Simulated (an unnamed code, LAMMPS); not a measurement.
# Liquid aqueous FeCl2 at 298 K (168 atoms): cost and accuracy of settings, part 2 of 3

One fixed geometry of liquid aqueous FeCl2 at 298 K (168 atoms) is solved on a ladder of settings. A setting counts as converged where the r.m.s. difference of forces stays under 1 % of the r.m.s. force.

unnamed code; Kohn-Sham DFT, PBE, PAW (set soft_2), plane waves.

The cell: 55 O, 110 H, 1 Fe and 2 Cl. The network of contacts between molecules at the start is that of the classical potential that made the cell. The functional has no dispersion term. The density was typed from a rule of thumb and may lie off the real one at this temperature. Without a Hubbard term or exact exchange, open shells on Fe are likely too delocalised.

So far. Step 3 (Plane-wave single point): The r.m.s. force component of 0.53 eV/Å and the pressure of -1.5 GPa set the scale for the differences below.

## Step 4: Accuracy high

The program's preset is set to high. The cutoff stays at 420 eV, so this doesn't test the plane-wave basis.

Input file input.yaml:

```yaml
crystal:
  lattice:
    - [11.8865, 0.0, 0.0]
    - [0.0, 11.8865, 0.0]
    - [0.0, 0.0, 11.8865]
  atoms:
    [... the 168 atom lines of step 3 ...]
magnetization:
  spin_polarized: true
kpoints:
  mp_grid: { grid: [1, 1, 1] }
hamiltonian:
  xc: pbe
scf:
  occupations: { method: gaussian, width: 0.05 }
  lower_state_search: "off"
output:
  forces: true
  stress: true
  populations: intrinsic
  dos:
    method: { smearing: { sigma: 0.1 } }
    de: 0.1
    projected: { site_lists: { Cl: [Cl], Fe: [Fe], H: [H], O: [O] } }
  eigenvalues: true
accuracy: high
```

Launch:

```console
$ dft run input.yaml --threads 8 --pin off --max-ram 15872MiB --backend cpu --events-out ev --progress --plain --runs-dir out
```

Numbers of over 12 decimals in the logs are rounded to 6 here.

The log of the run:

```text
[...]
Crystal: 168 atoms, lattice volume = 1679.430 Å³
Basis set: ecut = 420 eV, 32795 PW (Γ), exchange–correlation on 180×180×180 points (8 copies of the dense FFT grid, shifted against one another)
Bands: 405, of which v1, the nominal top of the filled ones, is band 235 counted from 1 (234 counted from 0)
Symmetry: 1 space group operations
[...]
k-points: 1
[...]
Starting moments: Σ|m| = 4 μB on 1 of 168 sites
[...]
SCF iter   1: F=—  HF=-39725.041915 eV  |F-HF|=—  |Δ(HF+E_count)|=         —  Δρ=1.11e-1 (↑6.09e-2 ↓1.11e-1)  dr2=5.96e2  dr2_m=1.99e1  M=0.000 μB ∫|m|=0.270 μB  β_m=0.30  ethr=3.10e-3  ⟨swp⟩=6.0  Hψ=3893  notcnv=0  defer=189
[...]
SCF iter  12: F=—  HF=-39618.444680 eV  |F-HF|=—  |Δ(HF+E_count)|=   3.15e-3  Δρ=2.25e-3 (↑8.99e-4 ↓2.25e-3)  dr2=2.54e-1  dr2_m=9.74e-3  M=4.000 μB ∫|m|=4.065 μB  β_m=0.61  ethr=9.09e-5  ⟨swp⟩=2.5  Hψ=1426  notcnv=0  defer=323
[...]
SCF iter  50: F=—  HF=-39618.360733 eV  |F-HF|=—  |Δ(HF+E_count)|=   3.63e-5  Δρ=1.07e-4 (↑3.15e-6 ↓1.07e-4)  dr2=4.64e-5  dr2_m=4.41e-5  M=4.015 μB ∫|m|=4.076 μB  ethr=6.17e-10  ⟨swp⟩=13.0  Hψ=6625  notcnv=0
[...]
SCF iter  52: F=—  HF=-39618.360784 eV  |F-HF|=—  |Δ(HF+E_count)|=   3.41e-5  Δρ=9.16e-6 (↑9.16e-6 ↓6.13e-6)  dr2=1.09e-6  dr2_m=3.89e-7  M=4.014 μB ∫|m|=4.076 μB  ethr=2.69e-10  ⟨swp⟩=4.5  Hψ=4296  notcnv=0
[...]
SCF iter  58: F=—  HF=-39618.362298 eV  |F-HF|=—  |Δ(HF+E_count)|=   1.26e-8  Δρ=3.59e-7 (↑3.59e-7 ↓2.01e-7)  dr2=2.32e-9  dr2_m=2.05e-10  M=4.012 μB ∫|m|=4.072 μB  ethr=1.93e-12  ⟨swp⟩=2.0  Hψ=2568  notcnv=0
SCF iter  59: F=-39618.362298 eV  HF=-39618.362298 eV  |F-HF|=1.72e-9  |Δ(HF+E_count)|=   1.10e-8  Δρ=2.45e-7 (↑2.45e-7 ↓1.69e-7)  dr2=1.17e-9  dr2_m=4.85e-11  M=4.012 μB ∫|m|=4.072 μB  ethr=1.00e-12  ⟨swp⟩=1.0  Hψ=2568  notcnv=0
SCF 1 converged in 59 iterations: F = -39618.362298 eV  dr2 = 1.17e-9
[...]
SCF converged after 59 iterations
Stability not told: the lowest value that the SCF's own minimisation read on its close, 8.7e-2 (residual 2.1e-4), is positive but too near zero to vouch for directions that it does not look along: no lower mode is shown, and none is ruled out
Magnetization: 4.0120 μB (237.0060 up, 232.9940 down)
Absolute magnetization: 4.0721 μB (∫|ρ↑−ρ↓|, with the PAW one-centre terms)
[...]
Per-site moments (μB) at R_I (Å): [(0.017575, 0.412497), (0.00120979, 0.412497), (0.00519841, 0.412507), (3.629305177469815e-5, 0.412480), (3.3753897562987586e-7, 0.412480), [...]
Free energy (F): -39618.362298 eV
[...]
Internal energy: -39618.360239 eV  (E = F + TS)
E sigma→0 (E₀):  -39618.361269 eV
Entropy (-TS):   -0.002059 eV (-0.012 meV/atom)
Fermi energy:    2.073637 eV
[...]
Σ components = -39618.362298   (vs F -39618.362298, Δ=0.00e0)
--- Forces (eV/Å), atoms counted from 1 ---
  atom   1  O      1.94908261     1.10990367    -0.75724591
  atom   2  H      0.28190171    -0.27061067     0.70767205
  atom   3  H     -0.89359077     0.08281271    -0.24663529
  atom   4  O     -0.02567117    -0.33927223     0.09245125
[...]
atom 168  Cl    -0.24706370     0.15235945    -0.07494399
  max |Σ_I F_I| component: 6.77e-6 eV/Å
--- Stress (GPa, compression-positive) ---
       -1.951914       0.312565      -0.217779
        0.312565      -1.141831      -0.202839
       -0.217780      -0.202838      -1.335440
  P = ⅓ Tr σ = -1.4764 GPa (-14.764 kbar)
--- Band table (eV) ---
[...]
--- intrinsic populations: 168 sites ---
  site symbol       q [e]    m [muB]
     0      O      6.7555     0.0614
     1      H      0.5916     0.0026
     2      H      0.6211     0.0119
[...]
167     Cl      7.5487     0.0000
  spilling = -0.000000 (of n_electrons = 470.000000)
```

Run time: 4 min. Hardware: 8 threads of Arm Neoverse V2, shared host; peak memory 4.5 GiB.

Forces differ from the reference by 0.007 meV/Å r.m.s., 0.0014 % of their size, well within a tolerance of 1 %.

## Step 5: Cutoff 600 eV

The basis is enlarged, to see how much basis error the reference still holds. It goes from 420 to 600 eV.

Edit input.yaml of step 4 so:

```diff
@@ -19,5 +19,5 @@
   stress: true
-  populations: intrinsic
+  populations: true
   dos:
-    method: { smearing: { sigma: 0.1 } }
+    method: { smearing: { sigma: 0.08 } }
     de: 0.1
@@ -25,2 +25,3 @@
   eigenvalues: true
-accuracy: high
+basis:
+  ecutwfc: "600 eV"
```

The log of the run:

```text
[...]
Crystal: 168 atoms, lattice volume = 1679.430 Å³
Basis set: ecut = 600 eV, 56019 PW (Γ), exchange–correlation on 192×192×192 points (8 copies of the dense FFT grid, shifted against one another)
Bands: 405, of which v1, the nominal top of the filled ones, is band 235 counted from 1 (234 counted from 0)
Symmetry: 1 space group operations
[...]
k-points: 1
[... 9 lines on functional and potentials left out ...]
Starting moments: Σ|m| = 4 μB on 1 of 168 sites
[...]
SCF iter   1: F=—  HF=-39726.002940 eV  |F-HF|=—  |Δ(HF+E_count)|=         —  Δρ=1.12e-1 (↑6.11e-2 ↓1.12e-1)  dr2=5.98e2  dr2_m=1.99e1  M=0.000 μB ∫|m|=0.252 μB  β_m=0.30  ethr=3.10e-3  ⟨swp⟩=6.0  Hψ=3782  notcnv=0  defer=193
[...]
SCF iter  12: F=—  HF=-39619.226520 eV  |F-HF|=—  |Δ(HF+E_count)|=   1.72e-3  Δρ=2.27e-3 (↑9.08e-4 ↓2.27e-3)  dr2=2.60e-1  dr2_m=9.85e-3  M=4.000 μB ∫|m|=4.050 μB  β_m=0.61  ethr=9.17e-5  ⟨swp⟩=2.5  Hψ=1428  notcnv=0  defer=323
[...]
SCF iter  51: F=—  HF=-39619.143252 eV  |F-HF|=—  |Δ(HF+E_count)|=   1.15e-4  Δρ=1.46e-4 (↑1.96e-6 ↓1.46e-4)  dr2=8.58e-5  dr2_m=8.22e-5  M=4.014 μB ∫|m|=4.060 μB  ethr=3.31e-10  ⟨swp⟩=13.0  Hψ=7161  notcnv=0
[...]
SCF iter  53: F=—  HF=-39619.143354 eV  |F-HF|=—  |Δ(HF+E_count)|=   5.54e-5  Δρ=1.10e-5 (↑1.10e-5 ↓8.01e-6)  dr2=2.11e-6  dr2_m=3.32e-7  M=4.014 μB ∫|m|=4.060 μB  ethr=3.31e-10  ⟨swp⟩=4.5  Hψ=4590  notcnv=0
[...]
SCF iter  57: F=-39619.145034 eV  HF=-39619.145034 eV  |F-HF|=1.96e-8  |Δ(HF+E_count)|=   8.59e-8  Δρ=9.37e-7 (↑9.37e-7 ↓7.84e-7)  dr2=2.38e-8  dr2_m=5.06e-9  M=4.012 μB ∫|m|=4.056 μB  ethr=2.13e-11  ⟨swp⟩=4.0  Hψ=3421  notcnv=0
SCF iter  58: F=-39619.145034 eV  HF=-39619.145034 eV  |F-HF|=1.95e-8  |Δ(HF+E_count)|=  4.37e-11  Δρ=9.37e-7 (↑9.37e-7 ↓7.83e-7)  dr2=2.38e-8  dr2_m=5.06e-9  M=4.012 μB ∫|m|=4.056 μB  ethr=5.06e-12  ⟨swp⟩=1.0  Hψ=2571  notcnv=0
SCF 1 converged in 58 iterations: F = -39619.145034 eV  dr2 = 2.38e-8
[...]
SCF converged after 58 iterations
[...]
Magnetization: 4.0117 μB (237.0058 up, 232.9942 down)
Absolute magnetization: 4.0565 μB (∫|ρ↑−ρ↓|, with the PAW one-centre terms)
[...]
Per-site moments (μB) at R_I (Å): [(0.017570, 0.412497), (0.00121544, 0.412497), (0.00520675, 0.412507), (3.6409982806776645e-5, 0.412480), (4.811399239465621e-7, 0.412480), [...]
Free energy (F): -39619.145034 eV
[...]
Internal energy: -39619.143018 eV  (E = F + TS)
E sigma→0 (E₀):  -39619.144026 eV
Entropy (-TS):   -0.002016 eV (-0.012 meV/atom)
Fermi energy:    2.073406 eV
[...]
Σ components = -39619.145034   (vs F -39619.145034, Δ=0.00e0)
--- Forces (eV/Å), atoms counted from 1 ---
  atom   1  O      1.96089735     1.11970683    -0.76187691
  atom   2  H      0.28345312    -0.28081975     0.71763626
  atom   3  H     -0.90702330     0.08409406    -0.25211609
  atom   4  O     -0.03122299    -0.32426351     0.09149663
[...]
atom 168  Cl    -0.24686367     0.15199024    -0.07537051
  max |Σ_I F_I| component: 2.49e-5 eV/Å
--- Stress (GPa, compression-positive) ---
       -2.009385       0.314424      -0.215479
        0.314430      -1.196152      -0.206498
       -0.215483      -0.206498      -1.399655
  P = ⅓ Tr σ = -1.5351 GPa (-15.351 kbar)
--- Band table (eV) ---
[...]
--- Löwdin populations: 168 sites ---
  site symbol       q [e]    m [muB]
     0      O      6.6820     0.0594
     1      H      0.5837     0.0026
     2      H      0.6125     0.0116
[...]
167     Cl      7.5294     0.0000
  spilling = 0.010428 (of n_electrons = 470.000000)
```

The job ended after 5.8 min (8 threads; peak memory 6.8 GiB).

Forces differ from the reference by 8.6 meV/Å r.m.s., 1.6 % of their size, over a tolerance of 1 %; the energy by -4.7 meV/atom and the pressure by -0.059 GPa. This is the tighter run, so the reference isn't converged in this setting (nor is this run shown to be).

## Step 6: Cutoff 200 eV

The basis is cut, and this run measures the price in accuracy. It goes from 420 to 200 eV.

Edit input.yaml of step 5 so:

```diff
@@ -19,5 +19,5 @@
   stress: true
-  populations: true
+  populations: intrinsic
   dos:
-    method: { smearing: { sigma: 0.08 } }
+    method: { smearing: { sigma: 0.15 } }
     de: 0.1
@@ -26,2 +26,2 @@
 basis:
-  ecutwfc: "600 eV"
+  ecutwfc: "200 eV"
```

The log of the run:

```text
Warning: basis.ecutwfc = 200 eV is below the records' recommended 420 eV, and the density's cutoff is lower with it unless basis.ecutrho_ratio is high enough to keep the records' density cutoff: compare with a run at a higher cutoff
[...]
Crystal: 168 atoms, lattice volume = 1679.430 Å³
Basis set: ecut = 200 eV, 10827 PW (Γ), exchange–correlation on 120×120×120 points (8 copies of the dense FFT grid, shifted against one another)
Bands: 405, of which v1, the nominal top of the filled ones, is band 235 counted from 1 (234 counted from 0)
Symmetry: 1 space group operations
[...]
k-points: 1
[... 9 lines on functional and potentials left out ...]
Starting moments: Σ|m| = 4 μB on 1 of 168 sites
[...]
SCF iter   1: F=—  HF=-39302.764332 eV  |F-HF|=—  |Δ(HF+E_count)|=         —  Δρ=1.02e-1 (↑5.43e-2 ↓1.02e-1)  dr2=4.12e2  dr2_m=2.00e1  M=0.001 μB ∫|m|=0.283 μB  β_m=0.30  ethr=3.10e-3  ⟨swp⟩=6.5  Hψ=3826  notcnv=0  defer=138
[...]
SCF iter  29: F=-39237.075051 eV  HF=-39237.075051 eV  |F-HF|=2.64e-8  |Δ(HF+E_count)|=   9.98e-8  Δρ=1.18e-6 (↑8.09e-7 ↓1.18e-6)  dr2=3.91e-8  dr2_m=4.80e-9  M=4.000 μB ∫|m|=4.442 μB  ethr=2.13e-11  ⟨swp⟩=13.5  Hψ=5523  notcnv=0
SCF 1 converged in 29 iterations: F = -39237.075051 eV  dr2 = 3.91e-8
[...]
SCF converged after 29 iterations
Magnetization: 4.0000 μB (237.0000 up, 233.0000 down)
Absolute magnetization: 4.4417 μB (∫|ρ↑−ρ↓|, with the PAW one-centre terms)
[...]
Per-site moments (μB) at R_I (Å): [(0.012652, 0.412497), (0.00127857, 0.412497), (0.00604532, 0.412507), (4.001792590252201e-5, 0.412480), (3.1805915889371302e-6, 0.412480), [...]
Free energy (F): -39237.075051 eV
[...]
Internal energy: -39237.075043 eV  (E = F + TS)
E sigma→0 (E₀):  -39237.075047 eV
Entropy (-TS):   -0.000008 eV (-0.000 meV/atom)
Fermi energy:    1.725808 eV
[...]
--- Forces (eV/Å), atoms counted from 1 ---
  atom   1  O      3.15844865     1.95287764    -1.17295984
  atom   2  H      0.44249331    -1.01430353     1.38584144
  atom   3  H     -1.74495109     0.17425049    -0.62217271
  atom   4  O     -0.20926302     0.42955791    -0.17294061
  atom   5  H     -1.34405733    -0.99089463     1.44815927
  atom   6  H      1.22624765     0.00157836    -1.28928502
  atom   7  O     -0.39658027     1.01311903     0.52514719
  atom   8  H     -0.29718546    -1.84309023     0.01727802
  atom   9  H      0.71967501     0.91758631     0.06793242
  atom  10  O     -1.36100102     1.06066841     0.58068210
  atom  11  H      1.03805114    -0.80942072    -1.64592040
  atom  12  H      0.79646248     0.21174609     1.69816984
  atom  13  O     -1.66991957     0.99101488     0.59973975
  atom  14  H      1.11207413    -0.00141503    -1.95130909
[...]
atom 167  Cl    -0.33332040     0.16579916     0.00411910
  atom 168  Cl    -0.19933461     0.12865422    -0.12038691
  max |Σ_I F_I| component: 2.14e-3 eV/Å
--- Stress (GPa, compression-positive) ---
       -4.810134       0.445351      -0.016074
        0.445360      -4.121015      -0.397264
       -0.016072      -0.397253      -4.053486
  P = ⅓ Tr σ = -4.3282 GPa (-43.282 kbar)
--- Band table (eV) ---
[...]
--- intrinsic populations: 168 sites ---
  site symbol       q [e]    m [muB]
     0      O      6.7912     0.0612
     1      H      0.5772     0.0032
     2      H      0.6044     0.0150
[...]
167     Cl      7.5356     0.0000
  spilling = 0.000000 (of n_electrons = 470.000000)
```

Run time: 22 s. Hardware: 8 threads; peak memory 1.7 GiB.

The program notes that the cutoff lies under the one recommended for these potentials.

Forces differ from the reference by 564 meV/Å r.m.s., 106 % of their size, far over a tolerance of 1 %; the energy by +2270 meV/atom, the pressure by -2.9 GPa and the gap by +0.12 eV. The setting is coarser than the default on purpose.

## Step 7: Functional BLYP

BLYP pairs Becke exchange with LYP correlation, a common choice for molecules and liquids; it tends to underbind solids.

This step: Kohn-Sham DFT, BLYP, PAW (set soft_2), plane waves (unnamed code).

input.yaml, the sections that differ from step 6:

```yaml
hamiltonian:
  xc: blyp
output:
  forces: true
  stress: true
  populations: true
  dos:
    method: { smearing: { sigma: 0.1 } }
    de: 0.1
    projected: { site_lists: { Cl: [Cl], Fe: [Fe], H: [H], O: [O] } }
  eigenvalues: true
# crystal, magnetization, kpoints, scf: as in step 6
# basis: removed
```

The log of the run:

```text
[...]
Crystal: 168 atoms, lattice volume = 1679.430 Å³
Basis set: ecut = 420 eV, 32795 PW (Γ), exchange–correlation on 160×160×160 points (8 copies of the dense FFT grid, shifted against one another)
Bands: 405, of which v1, the nominal top of the filled ones, is band 235 counted from 1 (234 counted from 0)
Symmetry: 1 space group operations
[...]
k-points: 1
[...]
Starting moments: Σ|m| = 4 μB on 1 of 168 sites
[...]
SCF iter   1: F=—  HF=-39856.119452 eV  |F-HF|=—  |Δ(HF+E_count)|=         —  Δρ=1.13e-1 (↑6.42e-2 ↓1.13e-1)  dr2=6.17e2  dr2_m=1.97e1  M=0.000 μB ∫|m|=0.235 μB  β_m=0.30  ethr=3.10e-3  ⟨swp⟩=6.5  Hψ=3947  notcnv=0  defer=175
[...]
SCF iter  11: F=—  HF=-39735.547391 eV  |F-HF|=—  |Δ(HF+E_count)|=   7.62e-2  Δρ=1.95e-2 (↑1.79e-3 ↓1.95e-2)  dr2=9.16e0  dr2_m=1.31e0  M=4.986 μB ∫|m|=5.013 μB  β_m=0.52  ethr=2.77e-5  ⟨swp⟩=3.5  Hψ=1231  notcnv=0  defer=324  recentre
[...]
SCF iter  62: F=-39735.423276 eV  HF=-39735.423276 eV  |F-HF|=9.39e-9  |Δ(HF+E_count)|=   2.89e-8  Δρ=3.87e-6 (↑3.11e-7 ↓3.87e-6)  dr2=6.09e-8  dr2_m=5.72e-8  M=4.005 μB ∫|m|=4.067 μB  β_m=0.76  ethr=2.13e-11  ⟨swp⟩=14.0  Hψ=6144  notcnv=0
SCF iter  63: F=-39735.423276 eV  HF=-39735.423276 eV  |F-HF|=2.62e-10  |Δ(HF+E_count)|=   3.41e-8  Δρ=1.67e-6 (↑1.22e-7 ↓1.67e-6)  dr2=1.26e-8  dr2_m=1.09e-8  M=4.005 μB ∫|m|=4.067 μB  ethr=1.30e-11  ⟨swp⟩=3.0  Hψ=3100  notcnv=0
SCF 1 converged in 63 iterations: F = -39735.423276 eV  dr2 = 1.26e-8
[...]
SCF converged after 63 iterations
Magnetization: 4.0049 μB (237.0025 up, 232.9975 down)
Absolute magnetization: 4.0675 μB (∫|ρ↑−ρ↓|, with the PAW one-centre terms)
[...]
Per-site moments (μB) at R_I (Å): [(0.019279, 0.412497), (0.00125982, 0.412497), (0.00552511, 0.412507), (3.836684363181443e-5, 0.412480), (1.035708512348615e-7, 0.412480), [...]
Free energy (F): -39735.423276 eV
[...]
Internal energy: -39735.422311 eV  (E = F + TS)
E sigma→0 (E₀):  -39735.422794 eV
Entropy (-TS):   -0.000965 eV (-0.006 meV/atom)
Fermi energy:    2.223978 eV
[...]
Σ components = -39735.423276   (vs F -39735.423276, Δ=0.00e0)
--- Forces (eV/Å), atoms counted from 1 ---
  atom   1  O      2.10972526     1.18761882    -0.78961221
  atom   2  H      0.30801224    -0.27209416     0.71454519
  atom   3  H     -0.90829165     0.08599345    -0.24853098
  atom   4  O     -0.05333212    -0.25725897     0.05083204
[...]
atom 168  Cl    -0.29624538     0.18439509    -0.05022685
  max |Σ_I F_I| component: 2.34e-5 eV/Å
--- Stress (GPa, compression-positive) ---
       -1.290072       0.318169      -0.225073
        0.318178      -0.448747      -0.202626
       -0.225075      -0.202622      -0.632033
  P = ⅓ Tr σ = -0.7903 GPa (-7.903 kbar)
--- Band table (eV) ---
[...]
--- Löwdin populations: 168 sites ---
  site symbol       q [e]    m [muB]
     0      O      6.6786     0.0612
     1      H      0.5862     0.0026
     2      H      0.6153     0.0119
[...]
167     Cl      7.5265     0.0001
  spilling = 0.010350 (of n_electrons = 470.000000)
```

Elapsed: 92 s, on 8 threads; peak memory 3.7 GiB.

Forces differ from the reference by 46 meV/Å r.m.s., 8.8 % of their size; the pressure by +0.69 GPa and the gap by +0.021 eV.

## Step 8: Own harder PAW set (930 eV)

The potentials are swapped, which tests an error that a higher cutoff doesn't remove. Both sets freeze the same number of core electrons. Besides, the cutoff goes from 420 to 930 eV.

This step: Kohn-Sham DFT, PBE, PAW (dft set), plane waves (unnamed code).

Edit input.yaml of step 7 so:

```diff
@@ -12,3 +12,4 @@
 hamiltonian:
-  xc: blyp
+  xc: pbe
+  pseudopotentials: { kind: paw, source: dft }
 scf:
```

The log of the run:

```text
[...]
Crystal: 168 atoms, lattice volume = 1679.430 Å³
Basis set: ecut = 930 eV, 108143 PW (Γ), exchange–correlation on 270×270×270 points (8 copies of the dense FFT grid, shifted against one another)
Bands: 405, of which v1, the nominal top of the filled ones, is band 235 counted from 1 (234 counted from 0)
Symmetry: 1 space group operations
[...]
k-points: 1
[... 9 lines on functional and potentials left out ...]
Starting moments: Σ|m| = 4 μB on 1 of 168 sites
[...]
SCF iter   1: F=—  HF=-39728.121214 eV  |F-HF|=—  |Δ(HF+E_count)|=         —  Δρ=1.02e-1 (↑6.22e-2 ↓1.02e-1)  dr2=5.83e2  dr2_m=1.51e1  M=-0.001 μB ∫|m|=0.337 μB  β_m=0.30  ethr=3.10e-3  ⟨swp⟩=6.0  Hψ=3835  notcnv=0  defer=258
[...]
SCF iter  12: F=—  HF=-39621.050878 eV  |F-HF|=—  |Δ(HF+E_count)|=   2.32e-2  Δρ=9.62e-4 (↑6.41e-4 ↓9.62e-4)  dr2=2.45e-2  dr2_m=1.92e-3  M=4.018 μB ∫|m|=4.054 μB  β_m=0.80  ethr=2.15e-5  ⟨swp⟩=2.5  Hψ=973  notcnv=0  defer=324
[...]
iter 62 has the input of iteration 45 again, and its energy change is against the last iteration that had it
SCF iter  62: F=-39621.047542 eV  HF=-39621.047542 eV  |F-HF|=1.71e-8  |Δ(HF+E_count)|=  8.51e-10  Δρ=3.83e-6 (↑3.95e-7 ↓3.83e-6)  dr2=6.32e-8  dr2_m=5.98e-8  M=4.008 μB ∫|m|=4.043 μB  ethr=1.35e-11  ⟨swp⟩=3.0  Hψ=3612  notcnv=0
SCF 1 converged in 62 iterations: F = -39621.047542 eV  dr2 = 6.32e-8
[...]
SCF converged after 62 iterations
Magnetization: 4.0081 μB (237.0041 up, 232.9959 down)
Absolute magnetization: 4.0435 μB (∫|ρ↑−ρ↓|, with the PAW one-centre terms)
[...]
Per-site moments (μB) at R_I (Å): [(0.018259, 0.412497), (0.00110203, 0.412497), (0.00550438, 0.412507), (3.3009114747537354e-5, 0.412480), (2.4250744044549316e-7, 0.412480), [...]
Free energy (F): -39621.047542 eV
[...]
Internal energy: -39621.046064 eV  (E = F + TS)
E sigma→0 (E₀):  -39621.046803 eV
Entropy (-TS):   -0.001478 eV (-0.009 meV/atom)
Fermi energy:    2.068447 eV
[...]
Σ components = -39621.047542   (vs F -39621.047542, Δ=0.00e0)
--- Forces (eV/Å), atoms counted from 1 ---
  atom   1  O      1.94591886     1.11187354    -0.80016074
  atom   2  H      0.31862438    -0.26626726     0.70108216
  atom   3  H     -0.93056256     0.09742274    -0.24370919
  atom   4  O     -0.03442778    -0.31680973     0.09090339
[...]
atom 168  Cl    -0.24701110     0.15249405    -0.07405030
  max |Σ_I F_I| component: 7.33e-6 eV/Å
--- Stress (GPa, compression-positive) ---
       -2.026978       0.321291      -0.221592
        0.321299      -1.185402      -0.205968
       -0.221597      -0.205963      -1.408625
  P = ⅓ Tr σ = -1.5403 GPa (-15.403 kbar)
--- Band table (eV) ---
[...]
--- Löwdin populations: 168 sites ---
  site symbol       q [e]    m [muB]
     0      O      6.6928     0.0488
     1      H      0.5847     0.0019
     2      H      0.6110     0.0129
[...]
167     Cl      7.5248     0.0001
  spilling = 0.010683 (of n_electrons = 470.000000)
```

Elapsed: 6.5 min, on 8 threads; peak memory 12 GiB.

The program notes that the stability of the SCF solution was not settled. Further notices: magnetization residual over threshold; negative readings unjudged.

Keys that differ from the reference: hamiltonian.pseudopotentials.kind = "paw" and hamiltonian.pseudopotentials.source = "dft".

Forces differ from the reference by 15 meV/Å r.m.s., 2.8 % of their size; the pressure by -0.064 GPa and the gap by +0.0096 eV. It took 6.5 min and 62 cycles; the reference's time can't be set against it, since the two runs asked for unlike analyses.

(Part 2 of 3 ends here.)

[Logs are printed without paths, hosts, clocks, repeated set-up lines and the standing remarks that a program may print on its own settings, such as how far it seeks lower states.]

[Hosts, paths, dates, database ids (printed as entryN), source tags and the programs' standing remarks are cut or masked in the printed files.]
